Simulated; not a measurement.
# A single-molecule junction: (CH2)8 chain with amine ends, between Au (111) faces with adatoms

Aim: how well does this molecule conduct, and through which levels?

Main program and level: unnamed code; DFT PBE, plane waves, PAW; relaxation of a junction, electrodes held but for their tips, in the first sound run; inputs show where later runs differ.

## (1) Starting point

The cell holds 104 atoms: 74 Au, 2 N, 8 C and 20 H. Its edges and angles: a = 8.825 Å, b = 8.825 Å, c = 33.390 Å, α = 90.0°, β = 90.0°, γ = 60.0°. Electrodes: Au (111) 3x3 face with an adatom; the apex atoms were set 12.111 Å apart; the free molecule is NCCCCCCCCN. Regions: lower lead, 37 atoms (37 Au); bridge, 30 atoms (2 N, 8 C and 20 H); upper lead, 37 atoms (37 Au). The structure is stacked along c, and the current runs across the ab planes.

## (2) Relaxing the junction

The bridge and the electrodes' tips relax, while 72 atoms stay at the lead's spacing, so that the ends still repeat as a lead.

input.yaml reads:

```yaml
crystal:
  lattice:
    - [8.8246926292, 0.0, 0.0]
    - [4.4123463146, 7.6424079975, 0.0]
    - [0.0, 0.0, 33.3904096313]
  atoms:
    - { symbol: Au, position: [0.722222222, 0.722222222, 0.0] }
    - { symbol: Au, position: [0.722222222, 0.055555556, 0.0] }
    - { symbol: Au, position: [0.722222222, 0.388888889, 0.0] }
    - { symbol: Au, position: [0.055555556, 0.722222222, 0.0] }
    - { symbol: Au, position: [0.055555556, 0.055555556, 0.0] }
    - { symbol: Au, position: [0.055555556, 0.388888889, 0.0] }
    - { symbol: Au, position: [0.388888889, 0.722222222, 0.0] }
    - { symbol: Au, position: [0.388888889, 0.055555556, 0.0] }
    - { symbol: Au, position: [0.388888889, 0.388888889, 0.0] }
    - { symbol: Au, position: [0.833333333, 0.833333333, 0.071930148] }
    - { symbol: Au, position: [0.833333333, 0.166666667, 0.071930148] }
    - { symbol: Au, position: [0.833333333, 0.5, 0.071930148] }
    - { symbol: Au, position: [0.166666667, 0.833333333, 0.071930148] }
    - { symbol: Au, position: [0.166666667, 0.166666667, 0.071930148] }
    - { symbol: Au, position: [0.166666667, 0.5, 0.071930148] }
    - { symbol: Au, position: [0.5, 0.833333333, 0.071930148] }
    - { symbol: Au, position: [0.5, 0.166666667, 0.071930148] }
    - { symbol: Au, position: [0.5, 0.5, 0.071930148] }
    - { symbol: Au, position: [0.944444444, 0.944444444, 0.143860297] }
    - { symbol: Au, position: [0.944444444, 0.277777778, 0.143860297] }
    - { symbol: Au, position: [0.944444444, 0.611111111, 0.143860297] }
    - { symbol: Au, position: [0.277777778, 0.944444444, 0.143860297] }
    - { symbol: Au, position: [0.277777778, 0.277777778, 0.143860297] }
    - { symbol: Au, position: [0.277777778, 0.611111111, 0.143860297] }
    - { symbol: Au, position: [0.611111111, 0.944444444, 0.143860297] }
    - { symbol: Au, position: [0.611111111, 0.277777778, 0.143860297] }
    - { symbol: Au, position: [0.611111111, 0.611111111, 0.143860297] }
    - { symbol: Au, position: [0.055555556, 0.055555556, 0.215790445] }
    - { symbol: Au, position: [0.055555556, 0.388888889, 0.215790445] }
    - { symbol: Au, position: [0.055555556, 0.722222222, 0.215790445] }
[... 7 lines left out ...]
    - { symbol: "N", position: [0.340542924, 0.500847897, 0.334003263] }
    - { symbol: C, position: [0.379221757, 0.57807368, 0.368337551] }
    - { symbol: C, position: [0.27360189, 0.582442857, 0.405039683] }
    - { symbol: C, position: [0.313988334, 0.663459657, 0.44111723] }
    - { symbol: C, position: [0.208823945, 0.667270191, 0.477925603] }
    - { symbol: C, position: [0.232766334, 0.760604273, 0.513967255] }
    - { symbol: C, position: [0.418768817, 0.666172878, 0.531007467] }
    - { symbol: C, position: [0.430842987, 0.75664425, 0.569065296] }
    - { symbol: C, position: [0.616681734, 0.676531265, 0.585775593] }
    - { symbol: "N", position: [0.68383855, 0.497895063, 0.59992882] }
    - { symbol: H, position: [0.366594931, 0.377729012, 0.341081654] }
    - { symbol: H, position: [0.209947695, 0.570408082, 0.327872048] }
    - { symbol: H, position: [0.519594757, 0.501787058, 0.374764075] }
    - { symbol: H, position: [0.349294194, 0.710750988, 0.360503513] }
    - { symbol: H, position: [0.133259338, 0.658205433, 0.398258703] }
    - { symbol: H, position: [0.303637601, 0.44920373, 0.412558532] }
    - { symbol: H, position: [0.283260988, 0.796950293, 0.433730766] }
    - { symbol: H, position: [0.454383885, 0.587585475, 0.447593451] }
    - { symbol: H, position: [0.244591699, 0.533321404, 0.486354693] }
    - { symbol: H, position: [0.069304422, 0.735012209, 0.47020248] }
    - { symbol: H, position: [0.141001588, 0.770894491, 0.537421137] }
    - { symbol: H, position: [0.196389551, 0.894743491, 0.505564777] }
    - { symbol: H, position: [0.456789062, 0.530000021, 0.537523003] }
    - { symbol: H, position: [0.510991545, 0.664208109, 0.508761952] }
    - { symbol: H, position: [0.343535902, 0.753826167, 0.592086866] }
    - { symbol: H, position: [0.383538117, 0.894997211, 0.562450384] }
    - { symbol: H, position: [0.704912302, 0.678590641, 0.562974231] }
    - { symbol: H, position: [0.615984973, 0.756554026, 0.610933311] }
    - { symbol: H, position: [0.806464116, 0.451610358, 0.61126674] }
    - { symbol: H, position: [0.697284444, 0.418301585, 0.576466459] }
[... 29 lines left out ...]
    - { symbol: Au, position: [0.611111111, 0.944444444, 0.928069852] }
    - { symbol: Au, position: [0.611111111, 0.277777778, 0.928069852] }
    - { symbol: Au, position: [0.944444444, 0.611111111, 0.928069852] }
    - { symbol: Au, position: [0.944444444, 0.944444444, 0.928069852] }
    - { symbol: Au, position: [0.944444444, 0.277777778, 0.928069852] }
    - { symbol: Au, position: [0.277777778, 0.611111111, 0.928069852] }
    - { symbol: Au, position: [0.277777778, 0.944444444, 0.928069852] }
    - { symbol: Au, position: [0.277777778, 0.277777778, 0.928069852] }
kpoints:
  mp_grid: { grid: [2, 2, 1] }
scf:
  occupations: { method: fermi_dirac, width: 0.1 }
hamiltonian:
  xc: pbe
relax:
  constraints:
    - { sites: [0, 1, 2, 3, 4, 5, 6, 7, 8, 9, 10, 11, 12, 13, 14, 15, 16, 17, 18, 19, 20, 21, 22, 23, 24, 25, 26, 27, 28, 29, 30, 31, 32, 33, 34, 35, 68, 69, 70, 71, 72, 73, 74, 75, 76, 77, 78, 79, 80, 81, 82, 83, 84, 85, 86, 87, 88, 89, 90, 91, 92, 93, 94, 95, 96, 97, 98, 99, 100, 101, 102, 103] }
  f_tol: 0.05
  max_steps: 35
```

Launch:

```sh
dft run input.yaml --threads 16 --pin off --max-ram 61440MiB --backend cuda --events-out ev --progress --plain --runs-dir out --max-vram 78GiB
```

Numbers of over 12 decimals in the logs are rounded to 6 here.

The program printed:

```text
Engine: dft, aarch64-unknown-linux-gnu
Pseudopotentials: kind: paw
Pseudopotential: Au, paw, valence charge 19, recommended cutoff 420 eV (normal), Au.paw
Pseudopotential: N, paw, valence charge 5, recommended cutoff 420 eV (normal), N.paw
Pseudopotential: C, paw, valence charge 4, recommended cutoff 420 eV (normal), C.paw
Pseudopotential: H, paw, valence charge 1, recommended cutoff 420 eV (normal), H.paw
Functional definition: PBE
  parameter kappa = 0.804
  parameter beta = 0.066725
  exchange = pbe_x(kappa = kappa, mu = beta*pi^2/3)
  correlation = pbe_c(beta = beta)
[...]
Crystal: 104 atoms, lattice volume = 2251.913 Å³
Basis set: ecut = 420 eV, 44037 PW (Γ), exchange–correlation on 120×120×450 points (8 copies of the dense FFT grid, shifted against one another)
Bands: 881, of which v1, the nominal top of the filled ones, is band 734 counted from 1 (733 counted from 0)
Symmetry: 1 space group operations
Space group: P1 (ITA 1), of the structure as read, at distance tolerance 1.3e-4 Å
k-points: 4
Non-local potential: Au, projectors of the file, l = 0: 3, l = 1: 2, l = 2: 2, l = 3: 1
Non-local potential: N, projectors of the file, l = 0: 2, l = 1: 2, l = 2: 1
Non-local potential: C, projectors of the file, l = 0: 2, l = 1: 2, l = 2: 1
Non-local potential: H, projectors of the file, l = 0: 2, l = 1: 1
PAW form: soft (Blöchl's): semilocal exchange-correlation on the pseudo side does not see the compensation charge
PAW one-centre angular grid: Au, 590 points (default); XC on 64 Gauss nodes
PAW one-centre angular grid: N, 110 points (default); XC on 64 Gauss nodes
PAW one-centre angular grid: C, 110 points (default); XC on 64 Gauss nodes
PAW one-centre angular grid: H, 110 points (default); XC on 64 Gauss nodes
Initial density: superposition of atomic densities (neutral atoms: chi_scale 0, normalization atom), corrected by the library's trained network
Initial wavefunctions: pseudopotential atomic-orbital guess
[...]
Functional: x = pbe(κ = 0.804, μ = 0.219515), c = pbe(β = 0.066725)
SCF iter   1: F=—  HF=-976139.981297 eV  |F-HF|=—  |Δ(HF+E_count)|=         —  Δρ=3.75e-3  dr2=1.11e1  ethr=1.77e-3  ⟨swp⟩=5.0  Hψ=12340  notcnv=0  defer=415
preconditioner: auto → LDOS  [metal: Δε(μ)=0.125 eV  Ē_g=9.077 eV  σ=0.100 eV  W_gap=0.29  n_scr=638 (ndim 8)  ℏωp=23.2 eV  f_vac=0.320  D(μ)=39.04/eV (n_scr^D=228)  β→1.0]
SCF iter   2: F=—  HF=-976139.781533 eV  |F-HF|=—  |Δ(HF+E_count)|=   2.00e-1  Δρ=2.45e-3  dr2=2.10e-1  ethr=7.54e-4  ⟨swp⟩=2.0  Hψ=4134  notcnv=0  defer=426
[...]
SCF iter   7: F=-976139.754832 eV  HF=-976139.754849 eV  |F-HF|=1.73e-5  |Δ(HF+E_count)|=   2.02e-5  Δρ=1.31e-5  dr2=1.89e-5  ethr=4.26e-9  ⟨swp⟩=2.0  Hψ=10787  notcnv=0
SCF 1 converged in 7 iterations: F = -976139.754832 eV  dr2 = 1.89e-5
  greatest PAW one-centre occupation: 1.000 electrons in one spin orbital (limit 2), on the Au atom at site 69 (counted from 0), in its partial waves of l = 0
relax step   1: F+E_penalty+E_count = -976139.75483215 eV  Δ(F+E_penalty+E_count) = +0.000e0 eV  max|allowed force component| = 9.791e-1 eV/Å  Δτ_max = 0.0000 Å  (7 SCF iters, dr2 threshold 6.25e-5 eV, accepted)
[...]
preconditioner: auto → LDOS  [metal: Δε(μ)=0.123 eV  Ē_g=8.981 eV  σ=0.100 eV  W_gap=0.29  n_scr=638 (ndim 8)  ℏωp=23.2 eV  f_vac=0.320  D(μ)=37.30/eV (n_scr^D=216)  β→1.0]
[...]
SCF 2 converged in 6 iterations: F = -976139.942387 eV  dr2 = 4.17e-6
relax step   2: F+E_penalty+E_count = -976139.94238718 eV  Δ(F+E_penalty+E_count) = -1.876e-1 eV  max|allowed force component| = 8.225e-1 eV/Å  Δτ_max = 0.1915 Å  (6 SCF iters, dr2 threshold 5.99e-5 eV, accepted)
[...]
SCF 3 converged in 6 iterations: F = -976140.031052 eV  dr2 = 1.87e-6
  greatest PAW one-centre occupation: 1.000 electrons in one spin orbital (limit 2), on the Au atom at site 34 (counted from 0), in its partial waves of l = 0
relax step   3: F+E_penalty+E_count = -976140.03105188 eV  Δ(F+E_penalty+E_count) = -8.866e-2 eV  max|allowed force component| = 1.778e-1 eV/Å  Δτ_max = 0.1097 Å  (6 SCF iters, dr2 threshold 4.23e-5 eV, accepted)
[... from here on, the SCF cycles and remarks between the steps are left out ...]
relax step   4: F+E_penalty+E_count = -976139.98813390 eV  Δ(F+E_penalty+E_count) = +4.292e-2 eV  max|allowed force component| = 6.815e-1 eV/Å  Δτ_max = 0.2000 Å  (8 SCF iters, rejected (line search))
relax step   5: F+E_penalty+E_count = -976140.05032240 eV  Δ(F+E_penalty+E_count) = -1.927e-2 eV  max|allowed force component| = 3.292e-2 eV/Å  Δτ_max = 0.0844 Å  (7 SCF iters, accepted)
relax step   6: F+E_penalty+E_count = -976140.05614407 eV  Δ(F+E_penalty+E_count) = -5.822e-3 eV  max|allowed force component| = 4.926e-2 eV/Å  Δτ_max = 0.0713 Å  (8 SCF iters, accepted)
relax step   7: F+E_penalty+E_count = -976140.06140546 eV  Δ(F+E_penalty+E_count) = -5.261e-3 eV  max|allowed force component| = 4.595e-2 eV/Å  Δτ_max = 0.1168 Å  (8 SCF iters, accepted)
relax step   8: F+E_penalty+E_count = -976140.06811295 eV  Δ(F+E_penalty+E_count) = -6.707e-3 eV  max|allowed force component| = 8.369e-2 eV/Å  Δτ_max = 0.1944 Å  (8 SCF iters, accepted)
relax step   9: F+E_penalty+E_count = -976140.07285784 eV  Δ(F+E_penalty+E_count) = -4.745e-3 eV  max|allowed force component| = 1.380e-1 eV/Å  Δτ_max = 0.1925 Å  (6 SCF iters, dr2 threshold 6.09e-6 eV, accepted)
relax step  10: F+E_penalty+E_count = -976140.07630263 eV  Δ(F+E_penalty+E_count) = -3.445e-3 eV  max|allowed force component| = 1.269e-1 eV/Å  Δτ_max = 0.0719 Å  (5 SCF iters, dr2 threshold 1.90e-5 eV, accepted)
relax step  11: F+E_penalty+E_count = -976140.08107111 eV  Δ(F+E_penalty+E_count) = -4.768e-3 eV  max|allowed force component| = 9.517e-2 eV/Å  Δτ_max = 0.1762 Å  (6 SCF iters, dr2 threshold 1.36e-5 eV, accepted)
relax step  12: F+E_penalty+E_count = -976140.08361406 eV  Δ(F+E_penalty+E_count) = -2.543e-3 eV  max|allowed force component| = 7.995e-2 eV/Å  Δτ_max = 0.1593 Å  (6 SCF iters, dr2 threshold 5.09e-6 eV, accepted)
relax step  13: F+E_penalty+E_count = -976140.08530366 eV  Δ(F+E_penalty+E_count) = -1.690e-3 eV  max|allowed force component| = 6.714e-2 eV/Å  Δτ_max = 0.0637 Å  (6 SCF iters, dr2 threshold 3.59e-6 eV, accepted)
relax step  14: F+E_penalty+E_count = -976140.08736397 eV  Δ(F+E_penalty+E_count) = -2.060e-3 eV  max|allowed force component| = 3.972e-2 eV/Å  Δτ_max = 0.1513 Å  (6 SCF iters, dr2 threshold 3.18e-6 eV, accepted)
[...]
relax step  15: F+E_penalty+E_count = -976140.08736475 eV  Δ(F+E_penalty+E_count) = -7.808e-7 eV  max|allowed force component| = 3.985e-2 eV/Å  Δτ_max = 0.0000 Å  (4 SCF iters, accepted)
[...]
- { symbol: C, position: [0.210573, 0.862565, 0.512245] }
    - { symbol: C, position: [0.389354, 0.728491, 0.529437] }
    - { symbol: C, position: [0.440294, 0.791432, 0.567125] }
    - { symbol: C, position: [0.625481, 0.665785, 0.581743] }
    - { symbol: N, position: [0.646511, 0.494389, 0.594164] }
    - { symbol: H, position: [0.339254, 0.448848, 0.342370] }
    - { symbol: H, position: [0.217189, 0.637740, 0.320274] }
    - { symbol: H, position: [0.496421, 0.568426, 0.378638] }
    - { symbol: H, position: [0.352397, 0.772440, 0.356500] }
    - { symbol: H, position: [0.097736, 0.778881, 0.391722] }
    - { symbol: H, position: [0.237474, 0.567789, 0.411441] }
    - { symbol: H, position: [0.263282, 0.895836, 0.429691] }
    - { symbol: H, position: [0.412632, 0.682962, 0.446480] }
    - { symbol: H, position: [0.161204, 0.674439, 0.482117] }
    - { symbol: H, position: [0.020935, 0.892638, 0.467099] }
    - { symbol: H, position: [0.110559, 0.896827, 0.535641] }
    - { symbol: H, position: [0.210983, 0.984561, 0.505110] }
    - { symbol: H, position: [0.386120, 0.607425, 0.536001] }
    - { symbol: H, position: [0.491818, 0.694046, 0.506606] }
    - { symbol: H, position: [0.347580, 0.813750, 0.591633] }
    - { symbol: H, position: [0.431372, 0.918487, 0.561107] }
    - { symbol: H, position: [0.721225, 0.645999, 0.558076] }
    - { symbol: H, position: [0.655979, 0.720318, 0.608074] }
    - { symbol: H, position: [0.770468, 0.414306, 0.604830] }
    - { symbol: H, position: [0.629231, 0.431528, 0.570395] }
    - { symbol: Au, position: [0.484952, 0.510364, 0.647760] }
    - { symbol: Au, position: [0.277777778, 0.277778, 0.712279406] }
    - { symbol: Au, position: [0.277777778, 0.611111, 0.712279406] }
    - { symbol: Au, position: [0.277778, 0.944444, 0.712279406] }
    - { symbol: Au, position: [0.611111111, 0.277778, 0.712279406] }
    - { symbol: Au, position: [0.611111111, 0.611111, 0.712279406] }
    - { symbol: Au, position: [0.611111111, 0.944444, 0.712279406] }
    - { symbol: Au, position: [0.944444, 0.277778, 0.712279406] }
    - { symbol: Au, position: [0.944444, 0.611111, 0.712279406] }
    - { symbol: Au, position: [0.944444, 0.944444, 0.712279406] }
    - { symbol: Au, position: [0.388888889, 0.388889, 0.784209555] }
    - { symbol: Au, position: [0.388889, 0.722222, 0.784209555] }
    - { symbol: Au, position: [0.388888889, 0.055555556, 0.784209555] }
    - { symbol: Au, position: [0.722222, 0.388889, 0.784209555] }
    - { symbol: Au, position: [0.722222, 0.722222, 0.784209555] }
    - { symbol: Au, position: [0.722222, 0.055555556, 0.784209555] }
    - { symbol: Au, position: [0.055556, 0.388889, 0.784209555] }
    - { symbol: Au, position: [0.055556, 0.722222, 0.784209555] }
    - { symbol: Au, position: [0.055556, 0.055555556, 0.784209555] }
    - { symbol: Au, position: [0.5, 0.5, 0.856139703] }
    - { symbol: Au, position: [0.500000, 0.833333, 0.856139703] }
    - { symbol: Au, position: [0.5, 0.166667, 0.856139703] }
    - { symbol: Au, position: [0.833333, 0.5, 0.856139703] }
    - { symbol: Au, position: [0.833333, 0.833333, 0.856139703] }
    - { symbol: Au, position: [0.833333, 0.166667, 0.856139703] }
    - { symbol: Au, position: [0.166666667, 0.5, 0.856139703] }
    - { symbol: Au, position: [0.166666667, 0.833333, 0.856139703] }
    - { symbol: Au, position: [0.166666667, 0.166667, 0.856139703] }
    - { symbol: Au, position: [0.611111111, 0.611111, 0.928069852] }
    - { symbol: Au, position: [0.611111111, 0.944444, 0.928069852] }
    - { symbol: Au, position: [0.611111111, 0.277778, 0.928069852] }
    - { symbol: Au, position: [0.944444, 0.611111, 0.928069852] }
    - { symbol: Au, position: [0.944444, 0.944444, 0.928069852] }
    - { symbol: Au, position: [0.944444, 0.277778, 0.928069852] }
    - { symbol: Au, position: [0.277777778, 0.611111, 0.928069852] }
    - { symbol: Au, position: [0.277778, 0.944444, 0.928069852] }
    - { symbol: Au, position: [0.277777778, 0.277778, 0.928069852] }
```

Wall time 30 s (1 × NVIDIA GB200 with 16 threads of Arm Neoverse V2, shared host); peak memory 1.9 GiB.

The steps of the relaxation:

```csv
step,energy less that of the first step (eV),largest force component (eV/Å)
1,0.0000,0.9791
2,-0.1876,0.8225
3,-0.2762,0.1778
4,-0.2333,0.6815
5,-0.2955,0.0329
6,-0.3013,0.0493
7,-0.3066,0.0460
8,-0.3133,0.0837
9,-0.3180,0.1380
10,-0.3215,0.1269
11,-0.3262,0.0952
12,-0.3288,0.0800
13,-0.3305,0.0671
14,-0.3325,0.0397
15,-0.3325,0.0398
```

Relaxation step 4 was tried and not accepted.

The atoms that moved most (Å):

```csv
atom,dx,dy,dz,length
H57,0.269,1.205,-0.104,1.239
H56,-0.113,1.078,-0.142,1.094
C42,0.130,1.001,-0.101,1.014
H58,0.287,0.962,-0.059,1.006
H52,0.219,0.922,-0.218,0.973
H53,-0.061,0.906,-0.037,0.909
H59,0.525,0.686,-0.015,0.864
C40,0.113,0.826,-0.094,0.839
```

This step gave:

- energy at zero smearing: -976139.4873 eV

The largest force component on a free atom ends at 0.040 eV/Å, under the limit of 0.05. The apex atoms end 12.27 Å apart, and their nearest bridge atoms lie at 2.25 Å (Au–N) and 2.25 Å (Au–N).

(Continued in part 2 of 3.)

[Logs are printed without paths, hosts, clocks, repeated set-up lines and the standing remarks that a program may print on its own settings, such as how far it seeks lower states.]

[Hosts, paths, dates, database ids (printed as entryN), source tags and the programs' standing remarks are cut or masked in the printed files.]
